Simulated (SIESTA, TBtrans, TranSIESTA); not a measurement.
## 11 atomic layers of GaAs(001), As-terminated, between Pt(100) leads (relaxed at zero bias, lead layers held): electron transport

Which level of theory is enough for the transmission of 11 atomic layers of GaAs(001), As-terminated, between Pt(100) leads (relaxed at zero bias, lead layers held)? The current runs along the third cell vector; the first and last atoms are layers of the leads.

Main program and level: SIESTA 5.4.2, TranSIESTA 5.4.2 and TBtrans 5.4.2; PBE, numerical atomic orbitals (DZP), PseudoDojo norm-conserving files converted to PSML; other levels are named step by step, in the first sound run; inputs show where later runs differ.

## 1. Starting point

The cell holds 37 atoms: 26 Pt, 6 As and 5 Ga. Its edges and angles: a = 3.970 Å, b = 3.970 Å, c = 41.951 Å, α = 90.0°, β = 90.0°, γ = 90.0°. Regions: left electrode layer, 8 atoms (8 Pt); scattering region, 21 atoms (10 Pt, 6 As and 5 Ga); right electrode layer, 8 atoms (8 Pt). The structure's axis is c.

## 2. Relaxing the channel

Contact distances set the coupling to the leads, so they are relaxed before any transport step; the lead layers are held so that they stay copies of the electrode cell.

Contents of RELAX.fdf:

```
SystemLabel RELAX
NumberOfAtoms 37
NumberOfSpecies 3
%block ChemicalSpeciesLabel
  1 78 Pt
  2 33 As
  3 31 Ga
%endblock ChemicalSpeciesLabel
LatticeConstant 1.0 Ang
%block LatticeVectors
  3.970000 0.000000 0.000000
  0.000000 3.970000 0.000000
  0.000000 0.000000 41.950646
%endblock LatticeVectors
AtomicCoordinatesFormat Ang
%block AtomicCoordinatesAndAtomicSpecies
  0.000000 0.000000 0.992500 1
  1.985000 1.985000 0.992500 1
  1.985000 0.000000 2.977500 1
  0.000000 1.985000 2.977500 1
  0.000000 0.000000 4.962500 1
  1.985000 1.985000 4.962500 1
  1.985000 0.000000 6.947500 1
  0.000000 1.985000 6.947500 1
  0.000000 0.000000 8.932500 1
  1.985000 1.985000 8.932500 1
  1.985000 0.000000 10.917500 1
  0.000000 1.985000 10.917500 1
  0.000000 0.000000 12.642804 2
  1.985000 0.000000 14.110808 3
  1.985000 1.985000 15.578812 2
  0.000000 1.985000 17.046816 3
  0.000000 0.000000 18.514819 2
  1.985000 0.000000 19.982823 3
  1.985000 1.985000 21.450827 2
  0.000000 1.985000 22.918830 3
  0.000000 0.000000 24.386834 2
  1.985000 0.000000 25.854838 3
  1.985000 1.985000 27.322842 2
  1.985000 0.000000 29.048146 1
  0.000000 1.985000 29.048146 1
  0.000000 0.000000 31.033146 1
  1.985000 1.985000 31.033146 1
  1.985000 0.000000 33.018146 1
  0.000000 1.985000 33.018146 1
  0.000000 0.000000 35.003146 1
  1.985000 1.985000 35.003146 1
  1.985000 0.000000 36.988146 1
  0.000000 1.985000 36.988146 1
  0.000000 0.000000 38.973146 1
  1.985000 1.985000 38.973146 1
  1.985000 0.000000 40.958146 1
  0.000000 1.985000 40.958146 1
%endblock AtomicCoordinatesAndAtomicSpecies
XC.Functional GGA
XC.Authors PBE
PAO.BasisSize DZP
PAO.EnergyShift 0.01 Ry
PAO.SplitNorm 0.15
Mesh.Cutoff 250 Ry
ElectronicTemperature 800 K
Spin non-polarized
MaxSCFIterations 70
SCF.MustConverge true
SCF.DM.Tolerance 0.001
SCF.H.Tolerance 0.01 eV
SCF.Mixer.Method Pulay
SCF.Mixer.Weight 0.05
SCF.Mixer.History 10
WriteMullikenPop 1
%block kgrid.MonkhorstPack
  5 0 0 0.0
  0 5 0 0.0
  0 0 1 0.0
%endblock kgrid.MonkhorstPack
Diag.ParallelOverK true
MD.TypeOfRun Broyden
MD.Steps 16
MD.MaxForceTol 0.08 eV/Ang
MD.MaxDispl 0.15 Ang
Geometry.Must.Converge false
WriteForces true
WriteMDXmol true
%block Geometry.Constraints
  atom [1 -- 8]
  atom [30 -- 37]
%endblock Geometry.Constraints
```

The run is started by

```sh
OMP_NUM_THREADS=1 mpirun -n 4 siesta RELAX.fdf > relax.out
```

Output:

```text
[set-up: chosen lines alone; mixer, timer, moment and ruler lines and repeats of a warning are left out throughout]
                           *  WELCOME TO SIESTA  *
reinit: Reading from file RELAX.fdf
reinit: System Label: RELAX
Semicore shell(s) with  8 electrons included in the valence for Pt
Semicore shell(s) with 10 electrons included in the valence for As
Semicore shell(s) with 10 electrons included in the valence for Ga
%block PAO.Basis                 # Define Basis set
# WARNING: This information might be incomplete!
Pt                    5                    # Species label, number of l-shells
 n=5   0   1                         # n, l, Nzeta
   2.496
   1.000
 n=6   0   2                         # n, l, Nzeta
   6.393      4.658
   1.000      1.000
 n=5   1   1                         # n, l, Nzeta
   2.949
   1.000
 n=6   1   1                         # n, l, Nzeta
   6.393
   1.000
 n=5   2   2                         # n, l, Nzeta
   4.859      3.270
   1.000      1.000
As                    4                    # Species label, number of l-shells
 n=4   0   2                         # n, l, Nzeta
   4.878      3.442
   1.000      1.000
 n=4   1   2                         # n, l, Nzeta
   6.330      4.543
   1.000      1.000
 n=3   2   1                         # n, l, Nzeta
   2.547
   1.000
 n=4   2   1                         # n, l, Nzeta
   6.330
   1.000
Ga                    4                    # Species label, number of l-shells
 n=4   0   2                         # n, l, Nzeta
   5.761      4.135
   1.000      1.000
 n=4   1   2                         # n, l, Nzeta
   7.969      5.866
   1.000      1.000
 n=3   2   1                         # n, l, Nzeta
   3.094
   1.000
 n=4   2   1                         # n, l, Nzeta
   7.969
   1.000
%endblock PAO.Basis
siesta: System type = bulk
initatomlists: Number of atoms, orbitals, and projectors:     37   692  1030
redata: Spin configuration                          = none
redata: Mesh Cutoff                                 =   250.0000 Ry
redata: Max. number of SCF Iter                     =       70
Total number of electrons:   623.000000
siesta: k-grid: Number of k-points = 13
  [ 1 -- 8 ]
  [ 30 -- 37 ]
                        Begin Broyden opt. move =      0
Attempting to read DM from file... Failed...
InitMesh: MESH = 40 x 40 x 400 = 640000
InitMesh: Mesh cutoff (required, used) =   250.000   251.272 Ry
[...]
iscf     Eharris(eV)        E_KS(eV)     FreeEng(eV)     dDmax    Ef(eV) dHmax(eV)
   scf:    1  -106329.903624  -115497.307466  -115497.942301  1.009459  0.116866472.305712
   scf:    2   678381.706643   125207.318147   125207.101001 40.996620 -0.597949**********
   scf:    3  -111202.459673  -119282.407820  -119282.830801 41.115500 -1.505559173.488917
   scf:    4  -115798.843990  -119055.873969  -119056.387353  0.669809 -1.413075239.951799
   scf:    5  -118251.003691  -119754.468416  -119755.111639  0.461406 -1.443364111.049340
   scf:    6  -119403.745726  -119658.766083  -119659.430909  0.202084 -1.494821146.805518
   scf:    7  -119822.585740  -119789.634862  -119790.330123  0.127781 -1.520756119.870485
   scf:    8  -119678.581653  -119994.918421  -119995.645204  0.308634 -1.778046 55.588965
   scf:    9  -120064.705749  -120035.991260  -120036.743447  0.053305 -1.805835 32.793106
   scf:   10  -118397.433611  -119566.257259  -119566.819291  0.346939 -1.808727173.326528
   scf:   11  -120178.923286  -120033.355709  -120034.118002  0.368097 -2.441262 39.207354
   scf:   12  -119832.163557  -119953.388676  -119954.120264  0.094144 -2.361057 88.209526
[... 107 or more further cycles, with the geometry moves between them ...]
   scf:    4  -119453.034046  -119752.237076  -119752.906213  0.265962 -2.613232122.118652
   scf:    5  -119981.911164  -120035.004667  -120035.743545  0.177785 -2.611955 46.374950
   scf:    6  -120063.214787  -120050.325651  -120051.068555  0.017312 -2.613967 36.708961
   scf:    7  -120083.204425  -120074.715595  -120075.470272  0.040254 -2.613552  9.996514
   scf:    8  -120077.096028  -120076.257946  -120077.013708  0.010372 -2.612459  4.452724
   scf:    9  -120076.572633  -120076.540416  -120077.296744  0.005683 -2.615421  0.922446
   scf:   10  -120076.573080  -120076.564773  -120077.320670  0.001953 -2.618062  0.313757
   scf:   11  -120076.560962  -120076.565333  -120077.321184  0.001272 -2.618656  0.294001
   scf:   12  -120076.563507  -120076.564559  -120077.320436  0.000379 -2.618376  0.331671
   scf:   13  -120076.565485  -120076.566657  -120077.322423  0.000761 -2.618060  0.105061
   scf:   14  -120076.566489  -120076.566761  -120077.322571  0.000296 -2.617891  0.048917
   scf:   15  -120076.566870  -120076.566839  -120077.322638  0.000397 -2.617708  0.008482
SCF Convergence by DM+H criterion
max |DM_out - DM_in|         :     0.0003966266
max |H_out - H_in|      (eV) :     0.0084818392
SCF cycle converged after 15 iterations
[...]
siesta: E_KS(eV) =          -120076.5668
[...]
Max    0.071223    constrained
[...]
outcoor: Relaxed atomic coordinates (Ang):
[...]
siesta: Final energy (eV):
siesta:  Band Struct. =  -19024.990120
siesta:       Kinetic =   47354.709317
siesta:       Hartree =  170146.122600
siesta:         Edftu =       0.000000
siesta:       Eso     =       0.000000
siesta:    Ext. field =       0.000000
siesta:         Exch. =  -22171.541189
siesta:         Corr. =   -1368.127584
siesta:     Bulk bias =       0.000000
siesta:   Exch.-corr. =  -23539.668773
siesta:  Ion-electron = -390161.314816
siesta:       Ion-ion =   76123.584832
siesta:       Ekinion =       0.000000
siesta: D3 dispersion =       0.000000
siesta:         Total = -120076.566839
siesta:         Fermi =      -2.617708
[...]
WARNING: BASIS_ENTHALPY and BASIS_HARRIS_ENTHALPY files are deprecated. They will be removed in future releases.
[...]
Job completed
Job completed
```

The job ended after 15 min (4 MPI ranks of Arm Neoverse V1, shared host; peak memory 1.5 GiB).

Step by step:

```tsv
step	energy less that of the first step (eV)
1	0.0000
2	-0.1531
3	-0.3282
4	-0.3373
5	-0.3568
6	-0.3574
```

The atoms that moved most (Å):

```tsv
atom	dx	dy	dz	length
Pt12	0.000	0.000	0.104	0.104
Pt25	0.000	0.000	-0.102	0.102
Pt24	0.000	0.000	0.098	0.098
Pt11	0.000	0.000	-0.093	0.093
As23	0.000	0.000	0.084	0.084
As13	0.000	0.000	-0.083	0.083
Pt26	0.000	0.000	0.053	0.053
Pt10	0.000	0.000	-0.045	0.045
```

The relaxed structure:

```xyz
37
Lattice="3.9700 0.0000 0.0000 0.0000 3.9700 0.0000 0.0000 0.0000 41.9506" Properties=species:S:1:pos:R:3 pbc="T T T"
Pt    0.0000    0.0000    0.9925
Pt    1.9850    1.9850    0.9925
Pt    1.9850    0.0000    2.9775
Pt    0.0000    1.9850    2.9775
Pt    0.0000    0.0000    4.9625
Pt    1.9850    1.9850    4.9625
Pt    1.9850    0.0000    6.9475
Pt    0.0000    1.9850    6.9475
Pt    0.0000    0.0000    8.9483
Pt    1.9850    1.9850    8.8870
Pt    1.9850    0.0000   10.8244
Pt    0.0000    1.9850   11.0212
As    0.0000    0.0000   12.5600
Ga    1.9850    0.0000   14.1472
As    1.9850    1.9850   15.6034
Ga    0.0000    1.9850   17.0706
As    0.0000    0.0000   18.5236
Ga    1.9850    0.0000   19.9832
As    1.9850    1.9850   21.4428
Ga    0.0000    1.9850   22.8956
As    0.0000    0.0000   24.3630
Ga    1.9850    0.0000   25.8192
As    1.9850    1.9850   27.4069
Pt    1.9850    0.0000   29.1464
Pt    0.0000    1.9850   28.9463
Pt    0.0000    0.0000   31.0863
Pt    1.9850    1.9850   31.0242
Pt    1.9850    0.0000   33.0159
Pt    0.0000    1.9850   33.0444
Pt    0.0000    0.0000   35.0031
Pt    1.9850    1.9850   35.0031
Pt    1.9850    0.0000   36.9881
Pt    0.0000    1.9850   36.9881
Pt    0.0000    0.0000   38.9731
Pt    1.9850    1.9850   38.9731
Pt    1.9850    0.0000   40.9581
Pt    0.0000    1.9850   40.9581
```

Numbers from this step:

| Quantity | Value |
| --- | --- |
| free energy | -120077.3226 eV |
| Fermi energy | -2.618 eV |
| orbitals | 692 |
| largest force component on a free atom | 0.07122 eV/Å |
| geometry steps | 7 |

The path lists 6 of the run's 7 geometries; the energy of the last one is missing from the table. From the first geometry to the last the energy changes by -0.363 eV.

## 3. Bulk run of the lead

This step: PBE, numerical atomic orbitals (DZP), PseudoDojo norm-conserving files converted to PSML; periodic bulk run (SIESTA 5.4.2).

System of this step: principal layer of the lead. The structure is cubic, space group Fm-3m (No. 225). Conventional cell: a = 3.970 Å, b = 3.970 Å, c = 3.970 Å, α = 90.00°, β = 90.00°, γ = 90.00°. Nearest to Pt lie 12 Pt at 2.81 Å.

The half-infinite leads enter through self-energies, which come from the Hamiltonian of one bulk principal layer. This run also gives the lead's Fermi level, to which the junction is matched.

Contents of ELEC.fdf:

```
SystemLabel ELEC
NumberOfAtoms 8
NumberOfSpecies 3
%block ChemicalSpeciesLabel
  1 78 Pt
  2 33 As
  3 31 Ga
%endblock ChemicalSpeciesLabel
LatticeConstant 1.0 Ang
%block LatticeVectors
  3.970000 0.000000 0.000000
  0.000000 3.970000 0.000000
  0.000000 0.000000 7.940000
%endblock LatticeVectors
AtomicCoordinatesFormat Ang
%block AtomicCoordinatesAndAtomicSpecies
  0.000000 0.000000 0.992500 1
  1.985000 1.985000 0.992500 1
  1.985000 0.000000 2.977500 1
  0.000000 1.985000 2.977500 1
  0.000000 0.000000 4.962500 1
  1.985000 1.985000 4.962500 1
  1.985000 0.000000 6.947500 1
  0.000000 1.985000 6.947500 1
%endblock AtomicCoordinatesAndAtomicSpecies
XC.Functional GGA
XC.Authors PBE
PAO.BasisSize DZP
PAO.EnergyShift 0.01 Ry
PAO.SplitNorm 0.15
Mesh.Cutoff 300 Ry
ElectronicTemperature 300 K
Spin non-polarized
MaxSCFIterations 200
SCF.MustConverge true
SCF.DM.Tolerance 0.0001
SCF.H.Tolerance 0.001 eV
SCF.Mixer.Method Pulay
SCF.Mixer.Weight 0.05
SCF.Mixer.History 10
WriteMullikenPop 1
%block kgrid.MonkhorstPack
  8 0 0 0.0
  0 8 0 0.0
  0 0 12 0.0
%endblock kgrid.MonkhorstPack
Diag.ParallelOverK true
TS.HS.Save true
TS.DE.Save true
```

The run is started by

```sh
OMP_NUM_THREADS=1 mpirun -n 4 siesta ELEC.fdf > dzp.lead.out
```

Output:

```text
[set-up: chosen lines alone; mixer, timer, moment and ruler lines and repeats of a warning are left out throughout]
                           *  WELCOME TO SIESTA  *
reinit: Reading from file ELEC.fdf
reinit: System Label: ELEC
Semicore shell(s) with  8 electrons included in the valence for Pt
Semicore shell(s) with 10 electrons included in the valence for As
Semicore shell(s) with 10 electrons included in the valence for Ga
%block PAO.Basis                 # Define Basis set
# WARNING: This information might be incomplete!
Pt                    5                    # Species label, number of l-shells
 n=5   0   1                         # n, l, Nzeta
   2.496
   1.000
 n=6   0   2                         # n, l, Nzeta
   6.393      4.658
   1.000      1.000
 n=5   1   1                         # n, l, Nzeta
   2.949
   1.000
 n=6   1   1                         # n, l, Nzeta
   6.393
   1.000
 n=5   2   2                         # n, l, Nzeta
   4.859      3.270
   1.000      1.000
As                    4                    # Species label, number of l-shells
 n=4   0   2                         # n, l, Nzeta
   4.878      3.442
   1.000      1.000
 n=4   1   2                         # n, l, Nzeta
   6.330      4.543
   1.000      1.000
 n=3   2   1                         # n, l, Nzeta
   2.547
   1.000
 n=4   2   1                         # n, l, Nzeta
   6.330
   1.000
Ga                    4                    # Species label, number of l-shells
 n=4   0   2                         # n, l, Nzeta
   5.761      4.135
   1.000      1.000
 n=4   1   2                         # n, l, Nzeta
   7.969      5.866
   1.000      1.000
 n=3   2   1                         # n, l, Nzeta
   3.094
   1.000
 n=4   2   1                         # n, l, Nzeta
   7.969
   1.000
%endblock PAO.Basis
siesta: System type = bulk
initatomlists: Number of atoms, orbitals, and projectors:      8   152   256
redata: Spin configuration                          = none
redata: Mesh Cutoff                                 =   300.0000 Ry
redata: Max. number of SCF Iter                     =      200
Total number of electrons:   144.000000
siesta: k-grid: Number of k-points = 424
Attempting to read DM from file... Failed...
InitMesh: MESH = 48 x 48 x 90 = 207360
InitMesh: Mesh cutoff (required, used) =   300.000   355.096 Ry
[...]
iscf     Eharris(eV)        E_KS(eV)     FreeEng(eV)     dDmax    Ef(eV) dHmax(eV)
   scf:    1   -28371.127373   -28402.120645   -28402.149347  1.024533  0.466691  9.488851
   scf:    2   -28409.007988   -28405.614736   -28405.644278  0.077536  0.211273  8.510720
   scf:    3   -28426.274392   -28419.865586   -28419.902505  0.588561 -2.044163  0.101860
   scf:    4   -28419.871325   -28419.872344   -28419.909075  0.014690 -1.982768  0.155258
   scf:    5   -28419.874592   -28419.873744   -28419.911260  0.011533 -2.054573  0.011317
   scf:    6   -28419.873745   -28419.873745   -28419.911264  0.000118 -2.055221  0.009503
   scf:    7   -28419.873738   -28419.873744   -28419.911273  0.000676 -2.060501  0.000355
mix: Pulay -- inversion failed, > SVD [rank/size] 3 / 6
   scf:    8   -28419.873744   -28419.873744   -28419.911273  0.000019 -2.060435  0.000077
SCF Convergence by DM+H criterion
max |DM_out - DM_in|         :     0.0000192685
max |H_out - H_in|      (eV) :     0.0000774599
SCF cycle converged after 8 iterations
[...]
siesta: E_KS(eV) =           -28419.8737
[...]
Max    0.005025    constrained
[...]
siesta: Final energy (eV):
siesta:  Band Struct. =   -4672.665857
siesta:       Kinetic =    8100.713363
siesta:       Hartree =    4254.473955
siesta:         Edftu =       0.000000
siesta:       Eso     =       0.000000
siesta:    Ext. field =       0.000000
siesta:         Exch. =   -4855.865259
siesta:         Corr. =    -313.940213
siesta:     Bulk bias =       0.000000
siesta:   Exch.-corr. =   -5169.805471
siesta:  Ion-electron =  -17576.542011
siesta:       Ion-ion =  -18028.713579
siesta:       Ekinion =       0.000000
siesta: D3 dispersion =       0.000000
siesta:         Total =  -28419.873744
siesta:         Fermi =      -2.060435
[...]
WARNING: BASIS_ENTHALPY and BASIS_HARRIS_ENTHALPY files are deprecated. They will be removed in future releases.
[...]
Mulliken Atomic Populations:
Atom #   charge [q] valence [e]  Species
     1     0.000000   18.000000  Pt
     2    -0.000000   18.000000  Pt
     3     0.000000   18.000000  Pt
     4    -0.000000   18.000000  Pt
     5     0.000000   18.000000  Pt
     6    -0.000000   18.000000  Pt
     7     0.000000   18.000000  Pt
     8    -0.000000   18.000000  Pt
--------------------
 Total     0.000000
[...]
Job completed
Job completed
```

Elapsed: 26 s, on 4 MPI ranks; peak memory 0.84 GiB.

Numbers from this step:

```
free energy                                    : -28419.9113 eV
Fermi energy                                   : -2.060 eV
orbitals                                       : 152
largest coupling past the next principal layer : 0 eV
```

SIESTA lists orbital radii in bohr. The longest on the lead's atoms, 6.39 bohr, is 3.38 Å, so two such orbitals overlap up to 6.77 Å; the nearest atoms of layers two apart are 10.12 Å apart. The projectors of the pseudopotentials let the Hamiltonian reach a little farther than the overlap.

The open system couples each principal layer to its neighbours alone. The stored Hamiltonian has no element past the next layer.

[end of part 1 of 4]

[Logs are printed without paths, hosts, clocks, repeated set-up lines and the standing remarks that a program may print on its own settings, such as how far it seeks lower states.]

[Hosts, paths, dates, database ids (printed as entryN), source tags and the programs' standing remarks are cut or masked in the printed files.]

[The hand estimate by Mott's formula is printed only where it lies within 25 % of the full integral.]
